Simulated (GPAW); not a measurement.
## Work function of a 8-layer slab of Ta(100) at several levels

Wanted: work functions and dipole of a 8-layer slab of Ta(100), with the cost of each level.

Method: GPAW, PAW setups; slab in vacuum, relaxation, in the first sound run; inputs show where later runs differ, in GPAW 26.7.0.

### Step 1. Starting point

The cell holds 8 atoms: 8 Ta. Cell: a = 3.310 Å, b = 3.310 Å, c = 25.585 Å, α = 90.0°, β = 90.0°, γ = 90.0°. Vacuum lies along c.

### Step 2. Relaxing the atoms

Forces are removed first; all later runs use this geometry. The lowest 4 atoms are held at bulk positions and keep their forces.

Contents of run.py:

```python
import json
import numpy as np
from ase import Atoms
from ase.constraints import FixAtoms
from ase.optimize import BFGS
from gpaw import GPAW, PW

slab = Atoms(
    ['Ta', 'Ta', 'Ta', 'Ta', 'Ta', 'Ta', 'Ta', 'Ta'],
    positions=[
        [1.65500, 1.65500, 7.00000],
        [0.00000, 0.00000, 8.65500],
        [1.65500, 1.65500, 10.31000],
        [0.00000, 0.00000, 11.96500],
        [1.65500, 1.65500, 13.62000],
        [0.00000, 0.00000, 15.27500],
        [1.65500, 1.65500, 16.93000],
        [0.00000, 0.00000, 18.58500]],
    cell=[[3.31, 0.0, 0.0], [0.0, 3.31, 0.0], [0.0, 0.0, 25.585]],
    pbc=[True, True, False])

slab.calc = GPAW(mode=PW(400), xc='PBE', kpts={'size': (10, 10, 1), 'gamma': True},
                 occupations={'name': 'fermi-dirac', 'width': 0.1}, nbands='160%',
                 convergence={'density': 1e-05}, maxiter=200,
                 poissonsolver={'dipolelayer': 'xy'},
                 symmetry={'tolerance': 1e-3, 'extra_ids': [1, 1, 1, 1, 0, 0, 0, 0]}, txt='slab.txt')
result = {}
slab.set_constraint(FixAtoms([0, 1, 2, 3]))
path = []
opt = BFGS(slab, maxstep=0.2)
opt.attach(lambda: path.append((slab.get_potential_energy(), slab.positions.tolist(), slab.get_forces().tolist())))
result['relaxed'] = bool(opt.run(fmax=0.03, steps=40))
result['path'] = path
energy = slab.get_potential_energy()
fermi = slab.calc.get_fermi_level()
v = slab.calc.get_electrostatic_potential().mean((0, 1)) - fermi
n = slab.calc.get_pseudo_density().mean((0, 1))
L = slab.cell[2, 2]
z = np.arange(len(v)) * L / len(v)
low, high = slab.positions[:, 2].min(), slab.positions[:, 2].max()
below, above = np.interp([low - 4.8, high + 4.8], z, v)
slopes = [np.interp(x, z, np.gradient(v, z)) for x in (low - 4.8, high + 4.8)]
eps = np.array([[slab.calc.get_eigenvalues(k, s) for k in range(len(slab.calc.get_ibz_k_points()))]
                for s in range(slab.calc.get_number_of_spins())]) - fermi
top, bottom = eps[eps < 0].max(), eps[eps > 0].min()
dipole = slab.get_dipole_moment()[2]
print(f'energy {energy:.4f} eV, Fermi level {fermi:.4f} eV, dipole {dipole:.5f} e A')
print(f'potential 4.8 A off the faces, from the Fermi level: lower {below:.4f} eV, upper {above:.4f} eV')
print(f'slope of the potential there: lower {slopes[0]:.5f}, upper {slopes[1]:.5f} eV/A')
print(f'nearest levels on the mesh: {top:.4f} and {bottom:.4f} eV')
print('magnetic moment', round(slab.get_magnetic_moment(), 3))
result.update(energy=energy, fermi=fermi, dipole=dipole, below=below, above=above, slopes=slopes, edges=[top, bottom],
              z=z.tolist(), v=v.tolist(), n=n.tolist(), positions=slab.positions.tolist(),
              forces=slab.get_forces(apply_constraint=False).tolist(), moments=slab.get_magnetic_moments().tolist())
json.dump(result, open('result.json', 'w'))
```

Launch:

```bash
OMP_NUM_THREADS=1 OPENBLAS_NUM_THREADS=1 python run.py
```

Output:

```text
Step          Energy          fmax
BFGS:    0      -75.326777        1.237013
BFGS:    1      -75.368830        1.067715
BFGS:    2      -75.451543        0.473207
BFGS:    3      -75.456893        0.237960
BFGS:    4      -75.458888        0.178386
BFGS:    5      -75.462735        0.060718
BFGS:    6      -75.462888        0.057776
BFGS:    7      -75.463125        0.037825
BFGS:    8      -75.463203        0.033612
BFGS:    9      -75.463256        0.035202
BFGS:   10      -75.463324        0.045660
BFGS:   11      -75.463446        0.052057
BFGS:   12      -75.463609        0.045017
BFGS:   13      -75.463770        0.022277
energy -75.3275 eV, Fermi level 4.4179 eV, dipole 0.01069 e A
potential 4.8 A off the faces, from the Fermi level: lower 3.9902 eV, upper 3.8098 eV
slope of the potential there: lower -0.00362, upper 0.00342 eV/A
nearest levels on the mesh: -0.0158 and 0.0055 eV
magnetic moment 0.0
```

Elapsed: 26 min, on 1 thread of Intel Xeon 6975P-C (Granite Rapids), shared host; peak memory 0.37 GiB.

The steps of the relaxation:

| step | energy less that of the first step (eV) | largest force (eV/Å) |
| --- | --- | --- |
| 1 | 0.0000 | 1.2370 |
| 2 | -0.0434 | 1.0677 |
| 3 | -0.1319 | 0.4732 |
| 4 | -0.1366 | 0.2380 |
| 5 | -0.1385 | 0.1784 |
| 6 | -0.1426 | 0.0607 |
| 7 | -0.1428 | 0.0578 |
| 8 | -0.1431 | 0.0378 |
| 9 | -0.1431 | 0.0336 |
| 10 | -0.1432 | 0.0352 |
| 11 | -0.1432 | 0.0457 |
| 12 | -0.1434 | 0.0521 |
| 13 | -0.1436 | 0.0450 |
| 14 | -0.1439 | 0.0223 |

The atoms that moved most (Å):

| atom | dx | dy | dz | length |
| --- | --- | --- | --- | --- |
| Ta8 | 0.000 | 0.000 | -0.137 | 0.137 |
| Ta7 | 0.000 | 0.000 | 0.052 | 0.052 |
| Ta6 | 0.000 | 0.000 | 0.040 | 0.040 |
| Ta5 | 0.000 | 0.000 | -0.009 | 0.009 |

The relaxed structure:

```
Ta
1.0
     3.31000    0.00000    0.00000
     0.00000    3.31000    0.00000
     0.00000    0.00000   25.58500
Ta
8
Cartesian
  1.6550 1.6550 7.0000
  0.0000 0.0000 8.6550
  1.6550 1.6550 10.3100
  0.0000 0.0000 11.9650
  1.6550 1.6550 13.6107
  0.0000 0.0000 15.3149
  1.6550 1.6550 16.9820
  0.0000 0.0000 18.4479
```

This step gave:

```
dipole along the normal                    : 0.01069 e·Å
levels nearest the Fermi level on the mesh : -0.01577, 0.005454 eV from the Fermi level
upper work function                        : 3.810 eV
lower work function                        : 3.990 eV
```

The electrostatic potential energy of an electron (without an applied field's), less the Fermi level, planar mean oscillates, so the rows of the table below give means over windows of 1.65 Å about each position, cut where the curve ends. Its maxima inside the range that stand out by 2 % of the span (Å: eV): 7.9: -6.96, 9.5: -6.86, 11.1: -6.86, 12.8: -6.85, 14.5: -6.18, 16.2: -6.79, 17.7: -9.82. Its minima: 7.0: -17.6, 8.6: -17.2, 10.3: -17.1, 11.9: -17.0, 13.6: -17.0, 15.4: -17.2, 17.0: -17.3, 18.4: -17.8.

The electrostatic potential energy of an electron (without an applied field's), less the Fermi level, planar mean by z; means over each step:

```
z (Å)  electrostatic potential energy of an electron (without an applied field's), less the Fermi level, planar mean (eV)
 0.82                                                                                                                3.98
 2.47                                                                                                                3.99
 4.12                                                                                                                3.83
 5.77                                                                                                              -0.701
 7.42                                                                                                               -12.0
 9.07                                                                                                               -11.8
10.72                                                                                                               -11.8
12.37                                                                                                               -11.7
14.02                                                                                                               -11.4
15.67                                                                                                               -11.7
17.32                                                                                                               -13.4
18.97                                                                                                               -8.51
20.62                                                                                                                3.18
22.27                                                                                                                3.79
23.92                                                                                                                3.81
```

The pseudo valence density, planar mean oscillates, so the rows of the table below give means over windows of 1.71 Å about each position, cut where the curve ends. Its maxima inside the range that stand out by 2 % of the span (Å: e/Å³): 7.0: 1.09, 8.7: 1.09, 10.2: 1.10, 11.9: 1.12, 13.6: 1.11, 15.4: 1.11, 17.1: 1.12, 18.3: 1.07. Its minima: 7.9: 0.424, 9.4: 0.422, 11.1: 0.410, 12.8: 0.412, 14.5: 0.385, 16.2: 0.407, 17.7: 0.523.

The pseudo valence density, planar mean by z; means over each step:

| z (Å) | pseudo valence density, planar mean (e/Å³) |
| --- | --- |
| 0.85 | 4.1e-6 |
| 2.56 | 1.6e-4 |
| 4.28 | 0.00547 |
| 5.98 | 0.248 |
| 7.70 | 0.722 |
| 9.41 | 0.727 |
| 11.12 | 0.728 |
| 12.82 | 0.733 |
| 14.54 | 0.699 |
| 16.25 | 0.725 |
| 17.96 | 0.804 |
| 19.66 | 0.156 |
| 21.38 | 0.00337 |
| 23.09 | 9.4e-5 |

The relaxation lowered the energy of the cell by 0.144 eV (energies extrapolated to zero smearing; the optimiser's log prints free energies). The largest force left on a free atom is 0.022 eV/Å.

### Step 3. Plane waves, PBE

With the geometry fixed, the planar mean of the potential gives the vacuum level on each side.

This step: GPAW, PAW setups; slab in vacuum (GPAW 26.7.0).

run.py: that of step 2 with these lines changed.

```diff
@@ -3,4 +3,2 @@
 from ase import Atoms
-from ase.constraints import FixAtoms
-from ase.optimize import BFGS
 from gpaw import GPAW, PW
@@ -14,6 +12,6 @@
         [0.00000, 0.00000, 11.96500],
-        [1.65500, 1.65500, 13.62000],
-        [0.00000, 0.00000, 15.27500],
-        [1.65500, 1.65500, 16.93000],
-        [0.00000, 0.00000, 18.58500]],
+        [1.65500, 1.65500, 13.61071],
+        [-0.00000, -0.00000, 15.31492],
+        [1.65500, 1.65500, 16.98202],
+        [-0.00000, 0.00000, 18.44788]],
     cell=[[3.31, 0.0, 0.0], [0.0, 3.31, 0.0], [0.0, 0.0, 25.585]],
@@ -25,10 +23,4 @@
                  poissonsolver={'dipolelayer': 'xy'},
-                 symmetry={'tolerance': 1e-3, 'extra_ids': [1, 1, 1, 1, 0, 0, 0, 0]}, txt='slab.txt')
+                 symmetry={'tolerance': 1e-3}, txt='slab.txt')
 result = {}
-slab.set_constraint(FixAtoms([0, 1, 2, 3]))
-path = []
-opt = BFGS(slab, maxstep=0.2)
-opt.attach(lambda: path.append((slab.get_potential_energy(), slab.positions.tolist(), slab.get_forces().tolist())))
-result['relaxed'] = bool(opt.run(fmax=0.03, steps=40))
-result['path'] = path
 energy = slab.get_potential_energy()
```

Output:

```text
energy -75.3275 eV, Fermi level 4.4179 eV, dipole 0.01080 e A
potential 4.8 A off the faces, from the Fermi level: lower 3.9901 eV, upper 3.8097 eV
slope of the potential there: lower -0.00363, upper 0.00343 eV/A
nearest levels on the mesh: -0.0158 and 0.0054 eV
magnetic moment 0.0
```

It took 2.9 min on 1 thread; peak memory 0.36 GiB.

This step gave:

* dipole along the normal: 0.01080 e·Å
* levels nearest the Fermi level on the mesh: -0.01578, 0.005446 eV from the Fermi level

The electrostatic potential energy of an electron (without an applied field's), less the Fermi level, planar mean oscillates, so the rows of the table below give means over windows of 1.65 Å about each position, cut where the curve ends. Its maxima inside the range that stand out by 2 % of the span (Å: eV): 7.9: -6.96, 9.5: -6.86, 11.1: -6.86, 12.8: -6.85, 14.5: -6.18, 16.2: -6.79, 17.7: -9.82. Its minima: 7.0: -17.6, 8.6: -17.2, 10.3: -17.1, 11.9: -17.0, 13.6: -17.0, 15.4: -17.2, 17.0: -17.3, 18.4: -17.8.

Table of electrostatic potential energy of an electron (without an applied field's), less the Fermi level, planar mean by z; means over each step:

z (Å), electrostatic potential energy of an electron (without an applied field's), less the Fermi level, planar mean (eV) and a bar from the least value:
```
     0.82        4.0 ##############################
     2.47        4.0 ##############################
     4.12        3.8 ##############################
     5.77       -0.7 ######################
     7.42      -12.0 ##
     9.07      -11.8 ###
    10.72      -11.8 ###
    12.37      -11.7 ###
    14.02      -11.4 ###
    15.67      -11.7 ###
    17.32      -13.4 
    18.97       -8.5 ########
    20.62        3.2 #############################
    22.27        3.8 ##############################
    23.92        3.8 ##############################
```

Table of pseudo valence density, planar mean by z:

z (Å), pseudo valence density, planar mean (e/Å³) and a bar:
```
      2.5       0.00 
      3.0       0.00 
      3.5       0.00 
      4.0       0.00 
      4.5       0.01 
      5.0       0.02 
      5.5       0.04 #
      6.0       0.12 ###
      6.5       0.48 #############
      7.0       1.07 #############################
      7.5       0.57 ################
      8.0       0.48 #############
      8.5       1.02 ############################
      9.0       0.77 #####################
      9.5       0.42 ############
     10.0       0.82 ######################
     10.5       0.98 ##########################
     11.0       0.45 ############
     11.5       0.61 #################
     12.0       1.08 #############################
     12.5       0.55 ###############
     13.0       0.48 #############
     13.5       1.04 ############################
     14.0       0.70 ###################
     14.5       0.39 ##########
     15.0       0.80 ######################
     15.5       0.96 ##########################
     16.0       0.43 ############
     16.5       0.61 #################
     17.0       1.10 ##############################
     17.5       0.62 #################
     18.0       0.68 ##################
     18.5       1.07 #############################
     19.0       0.42 ###########
     19.5       0.11 ###
     20.0       0.03 #
     20.5       0.01 
     21.0       0.00 
     21.5       0.00 
     22.0       0.00 
     22.5       0.00 
     23.0       0.00
```

Force by atom:

| atom | x (eV/Å) | y (eV/Å) | z (eV/Å) | size |
| --- | --- | --- | --- | --- |
| Ta1 | 0.00 | 0.00 | 1.26 | 1.26 |
| Ta2 | 0.00 | 0.00 | -1.27 | 1.27 |
| Ta3 | 0.00 | 0.00 | -0.36 | 0.36 |
| Ta4 | 0.00 | 0.00 | 0.37 | 0.37 |
| Ta5 | 0.00 | 0.00 | -0.02 | 0.02 |
| Ta6 | 0.00 | 0.00 | 0.01 | 0.01 |
| Ta7 | 0.00 | 0.00 | 0.02 | 0.02 |
| Ta8 | 0.00 | 0.00 | -0.02 | 0.02 |

The potential is flat to 0.004 eV/Å where it is read, so the vacuum is wide enough.

### Step 4. Self-consistent run: xc = "revPBE"

The same geometry under revPBE, to see how far the functional moves the levels against the vacuum.

run.py: that of step 3 with these lines changed.

```diff
@@ -19,3 +19,3 @@
 
-slab.calc = GPAW(mode=PW(400), xc='PBE', kpts={'size': (10, 10, 1), 'gamma': True},
+slab.calc = GPAW(mode=PW(400), xc='revPBE', kpts={'size': (10, 10, 1), 'gamma': True},
                  occupations={'name': 'fermi-dirac', 'width': 0.1}, nbands='160%',
```

Output:

```text
energy -72.3318 eV, Fermi level 4.5077 eV, dipole 0.01153 e A
potential 4.8 A off the faces, from the Fermi level: lower 3.8768 eV, upper 3.6843 eV
slope of the potential there: lower -0.00391, upper 0.00372 eV/A
nearest levels on the mesh: -0.0043 and 0.0063 eV
magnetic moment 0.0
```

The job ended after 2.8 min (1 thread; peak memory 0.36 GiB).

Numbers from this step:

* dipole along the normal: 0.01153 e·Å
* levels nearest the Fermi level on the mesh: -0.004325, 0.006346 eV from the Fermi level
* upper work function: 3.684 eV
* lower work function: 3.877 eV

Table of electrostatic potential energy of an electron (without an applied field's), less the Fermi level, planar mean by z:

z (Å), electrostatic potential energy of an electron (without an applied field's), less the Fermi level, planar mean (eV) and a bar from the least value:
```
      0.0        3.8 ##############################
      0.5        3.9 ##############################
      1.0        3.9 ##############################
      1.5        3.9 ##############################
      2.0        3.9 ##############################
      2.5        3.9 ##############################
      3.0        3.9 ##############################
      3.5        3.9 ##############################
      4.0        3.8 ##############################
      4.5        3.7 ##############################
      5.0        3.3 #############################
      5.5        2.1 ############################
      6.0       -1.0 #######################
      6.5       -9.2 ############
      7.0      -17.6 
      7.5      -10.4 ##########
      8.0       -7.8 ##############
      8.5      -16.2 ##
      9.0      -13.1 ######
      9.5       -7.0 ###############
     10.0      -13.7 #####
     10.5      -15.7 ###
     11.0       -7.5 ##############
     11.5      -10.6 ##########
     12.0      -17.0 #
     12.5       -9.4 ###########
     13.0       -8.3 #############
     13.5      -16.5 #
     14.0      -11.9 ########
     14.5       -6.3 ################
     15.0      -13.5 ######
     15.5      -15.8 ##
     16.0       -7.5 ##############
     16.5      -10.3 ##########
     17.0      -17.3 
     17.5      -11.3 #########
     18.0      -12.6 #######
     18.5      -17.5 
     19.0       -7.8 ##############
     19.5       -0.4 ########################
     20.0        2.2 ############################
     20.5        3.2 #############################
     21.0        3.5 #############################
     21.5        3.6 ##############################
     22.0        3.7 ##############################
     22.5        3.7 ##############################
     23.0        3.7 ##############################
     23.5        3.7 ##############################
     24.0        3.7 ##############################
     24.5        3.7 ##############################
     25.0        3.7 ##############################
```

The pseudo valence density, planar mean oscillates, so the rows of the table below give means over windows of 1.71 Å about each position, cut where the curve ends. Its maxima inside the range that stand out by 2 % of the span (Å: e/Å³): 7.0: 1.09, 8.7: 1.09, 10.2: 1.10, 11.9: 1.12, 13.6: 1.11, 15.4: 1.11, 17.1: 1.12, 18.3: 1.07. Its minima: 7.9: 0.424, 9.4: 0.421, 11.1: 0.410, 12.8: 0.412, 14.5: 0.384, 16.2: 0.406, 17.7: 0.522.

Table of pseudo valence density, planar mean by z; means over each step:

```
z (Å)  pseudo valence density, planar mean (e/Å³)
 0.85                                      4.5e-6
 2.56                                      1.6e-4
 4.28                                     0.00541
 5.98                                       0.248
 7.70                                       0.722
 9.41                                       0.727
11.12                                       0.728
12.82                                       0.733
14.54                                       0.699
16.25                                       0.725
17.96                                       0.804
19.66                                       0.156
21.38                                     0.00331
23.09                                      9.5e-5
```

Force by atom:

```
atom  x (eV/Å)  y (eV/Å)  z (eV/Å)  size
 Ta1      0.00      0.00      1.09  1.09
 Ta2      0.00      0.00     -1.27  1.27
 Ta3      0.00      0.00     -0.36  0.36
 Ta4      0.00      0.00      0.36  0.36
 Ta5      0.00      0.00      0.00  0.00
 Ta6      0.00      0.00      0.00  0.00
 Ta7      0.00      0.00      0.00  0.00
 Ta8      0.00      0.00      0.17  0.17
```

The upper face's work function is 3.684 eV, against 3.810 eV in the first plane-wave PBE run at this geometry.

### Step 5. Self-consistent run: xc = "vdW-DF2"

The same geometry under vdW-DF2, to see how far the functional moves the levels against the vacuum (the van der Waals functionals take revPBE setups).

run.py: that of step 4 with these lines changed.

```diff
@@ -19,3 +19,3 @@
 
-slab.calc = GPAW(mode=PW(400), xc='revPBE', kpts={'size': (10, 10, 1), 'gamma': True},
+slab.calc = GPAW(mode=PW(400), xc='vdW-DF2', kpts={'size': (10, 10, 1), 'gamma': True},
                  occupations={'name': 'fermi-dirac', 'width': 0.1}, nbands='160%',
```

Output:

```text
energy -1249.2056 eV, Fermi level 4.3778 eV, dipole 0.00785 e A
potential 4.8 A off the faces, from the Fermi level: lower 4.3372 eV, upper 4.2055 eV
slope of the potential there: lower -0.00574, upper 0.00563 eV/A
nearest levels on the mesh: -0.0606 and 0.0321 eV
magnetic moment 0.0
```

Wall time 3.6 min (1 thread); peak memory 0.52 GiB.

Numbers from this step:

| Quantity | Value |
| --- | --- |
| dipole along the normal | 0.007852 e·Å |
| levels nearest the Fermi level on the mesh | -0.06062, 0.03212 eV from the Fermi level |
| upper work function | 4.206 eV |
| lower work function | 4.337 eV |

The upper face's work function is 4.206 eV, against 3.810 eV in the first plane-wave PBE run at this geometry.

[end of part 1 of 2]

[Logs are printed without paths, hosts, clocks, repeated set-up lines and the standing remarks that a program may print on its own settings, such as how far it seeks lower states.]

[Hosts, paths, dates, database ids (printed as entryN), source tags and the programs' standing remarks are cut or masked in the printed files.]
